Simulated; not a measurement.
# Cl-CC-Cl chair bilayer, AA: gap against applied field, fitted and tested on a withheld row

System: Cl-CC-Cl chair bilayer, AA, 4 Cl and 4 C in the cell. Cell as run: a = 2.849, b = 2.849, c = 28.690 Å, angles 90.0, 90.0, 120.0°, 8 atoms. From the study “Cl-CC-Cl chair bilayer (AA) in a perpendicular field”.

Method: plane-wave DFT, RPBE-D3(BJ), built-in PAW; response to a field along the normal, atoms held. Semilocal functionals give gaps that are too small, and excitons are not included. RPBE with D3(BJ) overbinds, and the relaxed cell is some per cent too small.

The smaller of the gaps on the path and on the k-mesh, counted as 0 under 0.03 eV.

Computed values, one withheld:

| applied field (V/Å) | gap (eV) |
| --- | --- |
| -0.3 | 0.8663 |
| -0.1 | 1.1149 |
| 0 | 1.1673 |
| 0.1 | ? |
| 0.5 | 0.4751 |

Fit the rows given and predict the gap at applied field = 0.1 V/Å.

**Law.** A field shifts band edges to first order where they sit on different layers and to second order through mixing, so the gap is fitted as a parabola in the field. In symbols, E_g = c0 + c1 F + c2 F², with gap in eV.

**Fit.** Least squares on 4 rows gives c0 = 1.16178, c1 = 0.104427 and c2 = -2.9542.

| applied field (V/Å) | computed | fit | computed − fit |
| --- | --- | --- | --- |
| -0.3 | 0.8663 | 0.86457 | 0.00173 |
| -0.1 | 1.1149 | 1.12180 | -0.00690 |
| 0 | 1.1673 | 1.16178 | 0.00552 |
| 0.5 | 0.4751 | 0.47544 | -0.00034 |

The linear term is 0.104 eV per V/Å and the quadratic one -2.95 eV per (V/Å)².

**Prediction.** At applied field = 0.1 V/Å the law predicts 1.14268 eV. The computed value is 1.1149 eV, 0.02778 below the prediction (2.4 % of it). The row lies between fitted rows, so this is an interpolation.

So the prediction fails: the law follows the fitted rows but not this one.

Wall times in the study that this comes from, which may hold more runs than are used here (RPBE-D3(BJ), CCl, 8 atoms, k-mesh 24×24×1, cutoff 420 eV), all on 4 threads of Arm Neoverse V1, shared host:

| run | runs | wall time |
| --- | --- | --- |
| SCF, bands and DOS | 2 | 34 to 35 s each |
| SCF and bands | 3 | 18 to 20 s each |

[Hosts, paths, dates, database ids (printed as entryN), source tags and the programs' standing remarks are cut or masked in the printed files.]

[Maps of the electrostatic potential energy from the program leave out the sawtooth potential of an applied field or a dipole correction, so their vacuum need not be flat; planar profiles and work functions include it.]
